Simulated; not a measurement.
# K on Al(111): change of the work function, part 5 of 5

Wanted: Δφ(θ) for K/Al(111), starting from the fcc site.

Plane-wave DFT, RPBE, built-in PAW.

So far, work function, upper face (eV): step 2 (the clean slab) 3.97; step 5 (adsorbate added, k-mesh 6×6×1, coverage 0.25 ML) 2.01; step 7 (the slab at 0.25 ML, atoms frozen) 2.01; step 8 (the substrate of the 0.25 ML cell alone) 3.97; step 9 (the adsorbate layer of the 0.25 ML cell alone) 2.39.

## (11) A changed input: efield.amplitude = 0.2

This step: plane-wave DFT, RPBE, built-in PAW.

System of this step: KAl16 (K/Al(111)). The cell holds 17 atoms: 16 Al and 1 K. Its edges and angles: a = 5.728 Å, b = 5.728 Å, c = 27.991 Å, α = 90.0°, β = 90.0°, γ = 60.0°. Vacuum lies along c.

A run with a changed input: it repeats the earlier run at 0.25 ML with efield.amplitude to 0.2; its output block differs too.

The input, input.yaml:

```yaml
crystal:
  lattice:
    - [5.7275649276, 0.0, 0.0]
    - [2.8637824638, 4.9602167292, 0.0]
    - [0.0, 0.0, 27.9906649079]
  atoms:
    - { symbol: Al, position: [0.0, 0.0, 0.3215357702] }
    - { symbol: Al, position: [0.1666666667, 0.1666666667, 0.4050732138] }
    - { symbol: Al, position: [0.3333333333, 0.3333333333, 0.4878329667] }
    - { symbol: Al, position: [0.0, 0.0, 0.5722434877] }
    - { symbol: Al, position: [0.0, 0.5, 0.3215357702] }
    - { symbol: Al, position: [0.1666666667, 0.6666666667, 0.4050732138] }
    - { symbol: Al, position: [0.3333333333, 0.8333333333, 0.4878329667] }
    - { symbol: Al, position: [0.0, 0.5, 0.5722434877] }
    - { symbol: Al, position: [0.5, 0.0, 0.3215357702] }
    - { symbol: Al, position: [0.6666666667, 0.1666666667, 0.4050732138] }
    - { symbol: Al, position: [0.8333333333, 0.3333333333, 0.4878329667] }
    - { symbol: Al, position: [0.5, 0.0, 0.5722434877] }
    - { symbol: Al, position: [0.5, 0.5, 0.3215357702] }
    - { symbol: Al, position: [0.6666666667, 0.6666666667, 0.4050732138] }
    - { symbol: Al, position: [0.8333333333, 0.8333333333, 0.4878329667] }
    - { symbol: Al, position: [0.5, 0.5, 0.5722434877] }
    - { symbol: K, position: [0.1666666667, 0.1666666667, 0.6784642298] }
kpoints:
  mp_grid: { grid: [6, 6, 1] }
hamiltonian:
  xc: rpbe
scf:
  occupations: { method: fermi_dirac, width: 0.1 }
  convergence: { dr2_threshold: 1.0e-08 }
efield:
  axis: 3
  dipole_correction: true
  ramp_position: 0.97
  ramp_width: 0.06
  amplitude: 0.2
relax:
  f_tol: 0.02
  max_steps: 60
  constraints: [{ sites: [0, 1, 4, 5, 8, 9, 12, 13] }]
output:
  bader: true
  dos: { projected: true, e_range: [-8, 4] }
  write_potential: true
  write_density: true
  volumetric_format: npy
```

Run with:

```
$ dft run input.yaml --threads 4 --pin off --max-ram 6144MiB --backend cpu --events-out ev --progress --plain --runs-dir out
```

Numbers of over 12 decimals in the logs are rounded to 6 here.

Log:

```text
[...]
Crystal: 17 atoms, lattice volume = 795.214 Å³
Basis set: ecut = 420 eV, 15657 PW (Γ), exchange–correlation on 80×80×384 points (8 copies of the dense FFT grid, shifted against one another)
Bands: 46, of which v1, the nominal top of the filled ones, is band 29 counted from 1 (28 counted from 0)
Symmetry: 6 space group operations
[...]
k-points: 7 of 36 (time reversal used)
[...]
SCF iter   1: F=—  HF=-10190.872887 eV  |F-HF|=—  |Δ(HF+E_count)|=         —  Δρ=1.71e-2  dr2=2.71e1  ethr=3.10e-3  p=0.402 e·Å  D=9.15e-2 V/Å  ΔV_dip=-2.56 eV  dr2_dipole=1.79e0  V_vac-E_F(+/−)=7.61/5.04 eV  ⟨swp⟩=10.4  Hψ=1974  notcnv=0  defer=4
[...]
SCF iter  17: F=-10187.016970 eV  HF=-10187.016970 eV  |F-HF|=9.73e-10  |Δ(HF+E_count)|=   3.94e-8  Δρ=2.22e-7  dr2=1.15e-9  ethr=1.75e-11  p=0.791 e·Å  D=1.80e-1 V/Å  ΔV_dip=-5.04 eV  dr2_dipole=3.84e-10  V_vac-E_F(+/−)=2.78/2.68 eV  ⟨swp⟩=37.7  Hψ=3150  notcnv=0
SCF 1 converged in 17 iterations: F = -10187.016970 eV  dr2 = 1.15e-9
[...]
relax step   1: F+E_penalty+E_count = -10187.01696988 eV  Δ(F+E_penalty+E_count) = +0.000e0 eV  max|allowed force component| = 2.716e-1 eV/Å  Δτ_max = 0.0000 Å  (17 SCF iters, accepted)
[...]
SCF iter   8: F=-10187.038436 eV  HF=-10187.038436 eV  |F-HF|=9.64e-11  |Δ(HF+E_count)|=   2.73e-8  Δρ=3.25e-7  dr2=3.65e-9  ethr=1.75e-11  p=0.789 e·Å  D=1.80e-1 V/Å  ΔV_dip=-5.03 eV  dr2_dipole=1.25e-9  V_vac-E_F(+/−)=2.79/2.67 eV  ⟨swp⟩=18.7  Hψ=2208  notcnv=0
SCF 2 converged in 8 iterations: F = -10187.038436 eV  dr2 = 3.65e-9
[...]
relax step   2: F+E_penalty+E_count = -10187.03843578 eV  Δ(F+E_penalty+E_count) = -2.147e-2 eV  max|allowed force component| = 1.749e-1 eV/Å  Δτ_max = 0.0681 Å  (8 SCF iters, accepted)
SCF iter   1: F=—  HF=-10187.048188 eV  |F-HF|=—  |Δ(HF+E_count)|=         —  Δρ=4.17e-4  dr2=9.48e-3  ethr=8.79e-5  p=0.789 e·Å  D=1.80e-1 V/Å  ΔV_dip=-5.03 eV  dr2_dipole=1.20e-3  V_vac-E_F(+/−)=2.78/2.67 eV  ⟨swp⟩=3.7  Hψ=921  notcnv=0  defer=2
[...]
SCF iter   8: F=-10187.047620 eV  HF=-10187.047620 eV  |F-HF|=7.48e-10  |Δ(HF+E_count)|=   1.87e-8  Δρ=3.29e-7  dr2=3.93e-9  ethr=1.75e-11  p=0.785 e·Å  D=1.79e-1 V/Å  ΔV_dip=-5.00 eV  dr2_dipole=2.38e-10  V_vac-E_F(+/−)=2.81/2.67 eV  ⟨swp⟩=12.1  Hψ=2386  notcnv=0
SCF 3 converged in 8 iterations: F = -10187.047620 eV  dr2 = 3.93e-9
relax step   3: F+E_penalty+E_count = -10187.04761988 eV  Δ(F+E_penalty+E_count) = -9.184e-3 eV  max|allowed force component| = 4.841e-2 eV/Å  Δτ_max = 0.0714 Å  (8 SCF iters, accepted)
SCF iter   1: F=—  HF=-10187.048924 eV  |F-HF|=—  |Δ(HF+E_count)|=         —  Δρ=2.34e-4  dr2=1.31e-3  ethr=5.39e-5  p=0.785 e·Å  D=1.79e-1 V/Å  ΔV_dip=-5.00 eV  dr2_dipole=1.75e-5  V_vac-E_F(+/−)=2.81/2.67 eV  ⟨swp⟩=3.4  Hψ=948  notcnv=0  defer=1
[...]
SCF iter   8: F=-10187.048675 eV  HF=-10187.048675 eV  |F-HF|=2.99e-9  |Δ(HF+E_count)|=   6.58e-9  Δρ=3.09e-7  dr2=5.37e-9  ethr=1.75e-11  p=0.781 e·Å  D=1.78e-1 V/Å  ΔV_dip=-4.98 eV  dr2_dipole=2.16e-9  V_vac-E_F(+/−)=2.84/2.68 eV  ⟨swp⟩=10.4  Hψ=2294  notcnv=0
SCF 4 converged in 8 iterations: F = -10187.048675 eV  dr2 = 5.37e-9
relax step   4: F+E_penalty+E_count = -10187.04867524 eV  Δ(F+E_penalty+E_count) = -1.055e-3 eV  max|allowed force component| = 6.210e-3 eV/Å  Δτ_max = 0.0446 Å  (8 SCF iters, accepted)
[...]
the search or the solves at the SCF's close seem to have found levels that the self-consistency loop had missed (the run counts 1). By its estimate they hold under 1e-12 electrons; where the run keeps them, the occupations were computed again with them
[...]
SCF converged after 8 iterations
Free energy (F): -10187.048675 eV
[...]
Internal energy: -10186.791642 eV  (E = F + TS)
E sigma→0 (E₀):  -10186.920159 eV
Entropy (-TS):   -0.257033 eV (-15.120 meV/atom)
Fermi energy:    1.242834 eV
Dipole field:    D = 0.177772 V/Å  (p = 0.781241 e·Å, saw-weighted, corrected)
Work function:   not extracted (applied field tilts the vacuum); planar V_es + V_field profile in the machine report
[...]
--- Forces (eV/Å), atoms counted from 1 ---
  atom   1  Al     0.00072846     0.00042058    -0.06096421
  atom   2  Al    -0.00000000     0.00000000     0.08961702
  atom   3  Al    -0.00051200    -0.00029561     0.00044327
  atom   4  Al     0.00167988     0.00096988     0.00234461
  atom   5  Al     0.00000000    -0.00084115    -0.06096421
  atom   6  Al     0.00345798    -0.00199647     0.04864232
  atom   7  Al     0.00000000     0.00059121     0.00044327
  atom   8  Al     0.00000000    -0.00193976     0.00234461
  atom   9  Al    -0.00072846     0.00042058    -0.06096421
  atom  10  Al     0.00000000     0.00399293     0.04864232
  atom  11  Al     0.00051200    -0.00029561     0.00044327
  atom  12  Al    -0.00167988     0.00096988     0.00234461
  atom  13  Al     0.00000000     0.00000000    -0.05530084
  atom  14  Al    -0.00345798    -0.00199647     0.04864232
  atom  15  Al     0.00000000     0.00000000    -0.00158849
  atom  16  Al     0.00000000     0.00000000     0.00209696
  atom  17  K      0.00000000     0.00000000    -0.00621012
  max |Σ_I F_I| component: 1.25e-5 eV/Å
--- Band table (eV; the first three rows and the last of 7) ---
  k-point 0: bands = [... 25 lower, -0.7191, -0.7191, 0.2558, 1.0574, 1.0574, 1.0957, 1.2325, 1.2755, ... 13 higher]
  k-point 1: bands = [... 25 lower, 0.0449, 0.0531, 0.4186, 0.4772, 0.5089, 1.0613, 1.3959, 1.6519, ... 13 higher]
  k-point 2: bands = [... 25 lower, 0.2406, 0.8664, 0.9202, 1.4842, 1.4856, 1.8413, 1.8853, 2.0374, ... 13 higher]
  k-point 6: bands = [... 25 lower, 0.5779, 0.6076, 1.5958, 2.0539, 2.1104, 2.1688, 2.9018, 3.0127, ... 13 higher]
--- Relaxed structure (4 steps of the walk, 4 accepted, 0 SCFs on fresh bases) ---
  F+E_penalty+E_count = -10187.04867524 eV   max|allowed force component| = 6.210e-3 eV/Å
  atoms:
[...]
- { symbol: Al, position: [0.166667, 0.166667, 0.405073] }
    - { symbol: Al, position: [0.334263, 0.334263, 0.488046] }
    - { symbol: Al, position: [-0.00105449, -0.00105449, 0.571135] }
    - { symbol: Al, position: [2.7755575615628914e-17, 0.500000, 0.3215357702] }
    - { symbol: Al, position: [0.166667, 0.666667, 0.405073] }
    - { symbol: Al, position: [0.334263, 0.831474, 0.488046] }
    - { symbol: Al, position: [-0.00105449, 0.502109, 0.571135] }
    - { symbol: Al, position: [0.500000, -1.7959490104491818e-17, 0.3215357702] }
    - { symbol: Al, position: [0.666667, 0.166667, 0.405073] }
    - { symbol: Al, position: [0.831474, 0.334263, 0.488046] }
    - { symbol: Al, position: [0.502109, -0.00105449, 0.571135] }
    - { symbol: Al, position: [0.5, 0.500000, 0.3215357702] }
    - { symbol: Al, position: [0.666667, 0.666667, 0.405073] }
    - { symbol: Al, position: [0.833333, 0.833333, 0.487401] }
    - { symbol: Al, position: [0.5, 0.500000, 0.575571] }
    - { symbol: K, position: [0.166667, 0.166667, 0.683047] }
--- Bader charges: 17 sites ---
  site symbol  charge [e]  shift [e]
     0     Al      0.0155     0.0000
     1     Al     -0.0322     0.0000
     2     Al     -0.0219     0.0000
     3     Al     -0.1291     0.0000
     4     Al      0.0155     0.0000
     5     Al     -0.0224     0.0000
     6     Al     -0.0219     0.0000
     7     Al     -0.1291     0.0000
     8     Al      0.0155     0.0000
     9     Al     -0.0225     0.0000
    10     Al     -0.0219     0.0000
    11     Al     -0.1291     0.0000
    12     Al      0.0154     0.0000
    13     Al     -0.0224     0.0000
    14     Al     -0.0051     0.0000
    15     Al     -0.1208     0.0000
    16      K      0.6164     0.0000
  estimated error of the sums over rays = 2.9e-4 e
```

The job ended after 62 s (4 threads of Arm Neoverse V1, shared host; peak memory 1.2 GiB).

Step by step:

```tsv
step	energy less that of the first step (eV)	largest force component (eV/Å)
1	0.0000	0.2716
2	-0.0215	0.1749
3	-0.0306	0.0484
4	-0.0317	0.0062
```

The run keeps the 6 symmetry operations that it works with, so distortions that break them were not tested.

The atoms that moved most (Å):

```tsv
atom	dx	dy	dz	length
K17	0.000	0.000	0.128	0.128
Al16	0.000	0.000	0.093	0.093
Al4	-0.009	-0.005	-0.031	0.033
Al12	0.009	-0.005	-0.031	0.033
Al8	0.000	0.010	-0.031	0.033
Al15	0.000	0.000	-0.012	0.012
Al7	0.000	-0.009	0.006	0.011
Al11	-0.008	0.005	0.006	0.011
```

The relaxed structure:

```cif
data_structure
_symmetry_space_group_name_H-M 'P 1'
_symmetry_Int_Tables_number 1
_cell_length_a 5.7276
_cell_length_b 5.7276
_cell_length_c 27.9907
_cell_angle_alpha 90.000
_cell_angle_beta 90.000
_cell_angle_gamma 60.000
_cell_volume 795.21
loop_
_atom_site_label
_atom_site_type_symbol
_atom_site_fract_x
_atom_site_fract_y
_atom_site_fract_z
_atom_site_occupancy
Al1 Al 0.00000 0.00000 0.32154 1
Al2 Al 0.16667 0.16667 0.40507 1
Al3 Al 0.33426 0.33426 0.48805 1
Al4 Al 0.99895 0.99895 0.57114 1
Al5 Al 0.00000 0.50000 0.32154 1
Al6 Al 0.16667 0.66667 0.40507 1
Al7 Al 0.33426 0.83147 0.48805 1
Al8 Al 0.99895 0.50211 0.57114 1
Al9 Al 0.50000 0.00000 0.32154 1
Al10 Al 0.66667 0.16667 0.40507 1
Al11 Al 0.83147 0.33426 0.48805 1
Al12 Al 0.50211 0.99895 0.57114 1
Al13 Al 0.50000 0.50000 0.32154 1
Al14 Al 0.66667 0.66667 0.40507 1
Al15 Al 0.83333 0.83333 0.48740 1
Al16 Al 0.50000 0.50000 0.57557 1
K17 K 0.16667 0.16667 0.68305 1
```

Numbers from this step:

- energy at zero smearing: -10186.9202 eV
- dipole along the normal: 0.7812 e·Å

The density of states has structure finer than the step of the table below, so its rows give means over 0.5 eV, whole bins alone (the curve runs from -8 to 1.98 eV). Peaks (eV: height): -4.66: 20.6, -3.37: 16.9, -2.89: 16.4, -1.53: 12.5, 0.60: 12.3, 0.99: 13.4, 1.41: 14.9.

The density of states by energy, zero at the Fermi level; means over each step:

```tsv
energy (eV)	density of states (states/eV a cell)
-7.5	4.54
-7.0	2.98
-6.5	4.42
-6.0	4.41
-5.5	3.50
-5.0	6.02
-4.5	5.21
-4.0	4.87
-3.5	6.39
-3.0	6.15
-2.5	7.20
-2.0	4.74
-1.5	6.43
-1.0	6.41
-0.5	8.75
0.0	7.99
0.5	9.23
1.0	8.12
1.5	8.98
```

Projected DOS per atom over height of the atomic layer and energy from the Fermi level. Layers: Al4 Al4 Al4 Al4 K from below.

Ten even steps from '0' (0.00 states/eV) to '9' (0.98 states/eV), each cell a mean:
```
43343
34434
54458
53459
43345
54463
33441
43340
32230
44450
34430
32230
44450
12110
34430
32240
22220
22220
23320
11110
22220
22220
```
Columns: height of the atomic layer (Å) from 9 to 19.1 (not evenly spaced); rows upwards: energy from the Fermi level (eV) from -7.96 to 1.95.

```tsv
quantity	this run	earlier run	difference
dipole along the normal (e·Å)	0.7812	0.3053	0.48
```

The applied field differs between the two, so the dipoles differ in any case.

## (12) A changed input: scf.mixing.algorithm = "broyden" and scf.mixing.beta = 0.9

System of this step: Al(111). The cell holds 4 atoms: 4 Al. Cell: a = 2.864 Å, b = 2.864 Å, c = 25.015 Å, α = 90.0°, β = 90.0°, γ = 60.0°. Vacuum lies along c.

Another changed input: it repeats the earlier run at 0 ML with scf.mixing.algorithm to broyden and scf.mixing.beta to 0.9.

The input, input.yaml:

```yaml
crystal:
  lattice:
    - [2.8637824638, 0.0, 0.0]
    - [1.4318912319, 2.4801083646, 0.0]
    - [0.0, 0.0, 25.0148057707]
  atoms:
    - { symbol: Al, position: [0.0, 0.0, 0.3597869231] }
    - { symbol: Al, position: [0.3333333333, 0.3333333333, 0.4532623077] }
    - { symbol: Al, position: [0.6666666667, 0.6666666667, 0.5467376923] }
    - { symbol: Al, position: [0.0, 0.0, 0.6402130769] }
kpoints:
  mp_grid: { grid: [12, 12, 1] }
hamiltonian:
  xc: rpbe
scf:
  occupations: { method: fermi_dirac, width: 0.1 }
  convergence: { dr2_threshold: 1.0e-08 }
  mixing: { algorithm: broyden, beta: 0.9 }
efield:
  axis: 3
  dipole_correction: true
  ramp_position: 0.97
  ramp_width: 0.06
relax:
  f_tol: 0.02
  max_steps: 60
  constraints: [{ sites: [0, 1] }]
output:
  write_potential: true
  write_density: true
  volumetric_format: npy
```

Log:

```text
[...]
Crystal: 4 atoms, lattice volume = 177.667 Å³
Basis set: ecut = 420 eV, 3467 PW (Γ), exchange–correlation on 40×40×360 points (8 copies of the dense FFT grid, shifted against one another)
Bands: 10, of which v1, the nominal top of the filled ones, is band 6 counted from 1 (5 counted from 0)
Symmetry: 6 space group operations
k-points: 19 of 144 (time reversal used)
[...]
SCF iter   1: F=—  HF=-2161.117254 eV  |F-HF|=—  |Δ(HF+E_count)|=         —  Δρ=1.72e-3  dr2=3.61e-2  ethr=1.77e-3  p=-0.000 e·Å  D=-1.79e-14 V/Å  ΔV_dip=0.00 eV  dr2_dipole=1.07e-6  V_vac-E_F(+/−)=3.86/3.86 eV  ⟨swp⟩=8.3  Hψ=1728  notcnv=0
[...]
SCF iter   7: F=-2161.113566 eV  HF=-2161.113566 eV  |F-HF|=1.12e-9  |Δ(HF+E_count)|=   2.05e-8  Δρ=3.49e-7  dr2=1.07e-9  ethr=8.33e-11  p=-0.000 e·Å  D=-1.29e-7 V/Å  ΔV_dip=0.00 eV  dr2_dipole=3.19e-13  V_vac-E_F(+/−)=3.97/3.97 eV  ⟨swp⟩=8.7  Hψ=1171  notcnv=0
SCF 1 converged in 7 iterations: F = -2161.113566 eV  dr2 = 1.07e-9
[...]
relax step   1: F+E_penalty+E_count = -2161.11356617 eV  Δ(F+E_penalty+E_count) = +0.000e0 eV  max|allowed force component| = 1.288e-1 eV/Å  Δτ_max = 0.0000 Å  (7 SCF iters, accepted)
[...]
SCF iter   6: F=-2161.114738 eV  HF=-2161.114738 eV  |F-HF|=3.78e-9  |Δ(HF+E_count)|=   7.14e-8  Δρ=7.55e-7  dr2=1.39e-9  ethr=8.33e-11  p=0.000 e·Å  D=3.43e-4 V/Å  ΔV_dip=-0.01 eV  dr2_dipole=3.14e-11  V_vac-E_F(+/−)=3.96/3.97 eV  ⟨swp⟩=9.4  Hψ=1280  notcnv=0
SCF 2 converged in 6 iterations: F = -2161.114738 eV  dr2 = 1.39e-9
[...]
relax step   2: F+E_penalty+E_count = -2161.11473808 eV  Δ(F+E_penalty+E_count) = -1.172e-3 eV  max|allowed force component| = 5.959e-2 eV/Å  Δτ_max = 0.0311 Å  (6 SCF iters, accepted)
SCF iter   1: F=—  HF=-2161.115177 eV  |F-HF|=—  |Δ(HF+E_count)|=         —  Δρ=2.18e-4  dr2=1.05e-3  ethr=8.74e-5  p=0.000 e·Å  D=3.43e-4 V/Å  ΔV_dip=-0.01 eV  dr2_dipole=1.79e-4  V_vac-E_F(+/−)=3.96/3.97 eV  ⟨swp⟩=3.0  Hψ=664  notcnv=0
[...]
SCF iter   6: F=-2161.115064 eV  HF=-2161.115064 eV  |F-HF|=7.78e-10  |Δ(HF+E_count)|=   1.34e-8  Δρ=2.62e-7  dr2=1.69e-10  ethr=2.49e-11  p=0.000 e·Å  D=2.28e-4 V/Å  ΔV_dip=-0.01 eV  dr2_dipole=9.56e-12  V_vac-E_F(+/−)=3.97/3.97 eV  ⟨swp⟩=6.3  Hψ=1155  notcnv=0
SCF 3 converged in 6 iterations: F = -2161.115064 eV  dr2 = 1.69e-10
relax step   3: F+E_penalty+E_count = -2161.11506352 eV  Δ(F+E_penalty+E_count) = -3.254e-4 eV  max|allowed force component| = 8.284e-4 eV/Å  Δτ_max = 0.0093 Å  (6 SCF iters, accepted)
[...]
SCF converged after 6 iterations
Stability not checked: this state was not tested for a lower state beside it, because the mixer in use, unlike msr1, does not test its closes by its own steps (another_mixer; see scf.mixing.algorithm and scf.lower_state_search)
Free energy (F): -2161.115064 eV
[...]
Internal energy: -2161.052705 eV  (E = F + TS)
E sigma→0 (E₀):  -2161.083884 eV
Entropy (-TS):   -0.062358 eV (-15.590 meV/atom)
Fermi energy:    0.549995 eV
Dipole field:    D = 0.000224 V/Å  (p = 0.000219 e·Å, saw-weighted, corrected)
Work function:   Φ+ = 3.9658 eV   Φ− = 3.9714 eV
[...]
--- Forces (eV/Å), atoms counted from 1 ---
  atom   1  Al     0.00000000     0.00000000    -0.06535988
  atom   2  Al     0.00000000     0.00000000     0.06496460
  atom   3  Al     0.00000000    -0.00000000    -0.00043076
  atom   4  Al    -0.00000000    -0.00000000     0.00082843
  max |Σ_I F_I| component: 2.39e-6 eV/Å
--- Band table (eV; the first three rows and the last of 19) ---
[...]
--- Relaxed structure (3 steps of the walk, 3 accepted, 0 SCFs on fresh bases) ---
  F+E_penalty+E_count = -2161.11506352 eV   max|allowed force component| = 8.284e-4 eV/Å
  atoms:
    - { symbol: Al, position: [0.0, 0.0, 0.3597869231] }
    - { symbol: Al, position: [0.333333, 0.333333, 0.453262] }
    - { symbol: Al, position: [0.666667, 0.666667, 0.545868] }
    - { symbol: Al, position: [0, 0, 0.640320] }
```

The job ended after 3.1 s (4 threads; peak memory 0.38 GiB).

The steps of the relaxation:

```tsv
step	energy less that of the first step (eV)	largest force component (eV/Å)
1	0.0000	0.1288
2	-0.0012	0.0596
3	-0.0015	0.0008
```

The run keeps the 6 symmetry operations that it works with, so distortions that break them were not tested.

The atoms that moved most (Å):

```tsv
atom	dx	dy	dz	length
Al3	0.000	0.000	-0.022	0.022
```

Final coordinates:

```
Al
1.0
     2.86378    0.00000    0.00000
     1.43189    2.48011    0.00000
     0.00000    0.00000   25.01481
Al
4
Direct
  0.00000 0.00000 0.35979
  0.33333 0.33333 0.45326
  0.66667 0.66667 0.54587
  0.00000 0.00000 0.64032
```

Numbers from this step:

```
energy at zero smearing   : -2161.0839 eV
work function, upper face : 3.966 eV
dipole along the normal   : 2.19e-4 e·Å
```

```tsv
quantity	this run	earlier run	difference
work function, upper face (eV)	3.966	3.966	-7.6e-5
dipole along the normal (e·Å)	2.19e-4	2.13e-4	6.7e-6
```

Nothing in the table moves by 0.01 in its unit (for the dipole 0.5 % and 5e-5 e·Å). The run took 19 SCF cycles against 18.

From the first step to the last the energy fell by 0.001 eV, and the largest move was 0.022 Å (Al3).

## (13) Results

```
work function of the clean face                                                           : 3.97 eV
work function at 0.062 ML                                                                 : 2.38 eV
work function at 0.11 ML                                                                  : 1.67 eV
work function at 0.25 ML                                                                  : 2.01 eV
dipole per adsorbate at 0.062 ML, positive end outwards                                   : 4.88 D
step of the potential from the moved charge at 0.25 ML, upper less lower side, atoms held : -1.94 eV
```

What this shows: K lowers the work function of Al(111) at the lowest coverage, by 1.59 eV: the adsorbate layer has its positive end outwards. The dipole per adsorbate falls from 4.88 to 1.46 D as the layer fills. Neighbouring dipoles depolarise each other, and heights and bonding change with coverage too. The work function passes a minimum near 0.11 ML among the coverages run and rises again. The slab has 4 layers, at the tabulated experimental lattice constant, one starting site was run, and quantum-size effects of a slab this thin can reach one or two tenths of an eV.

[Logs are printed without paths, hosts, clocks, repeated set-up lines and the standing remarks that a program may print on its own settings, such as how far it seeks lower states.]

[Hosts, paths, dates, database ids (printed as entryN), source tags and the programs' standing remarks are cut or masked in the printed files.]

[Maps of the electrostatic potential energy from the program leave out the sawtooth potential of an applied field or a dipole correction, so their vacuum need not be flat; planar profiles and work functions include it.]

[The density of states shown here was stored with 400 of the rows of the run's finer table, so its peaks can read low, often by over a quarter, or be missed, and its means over a window can be off by a tenth or more.]
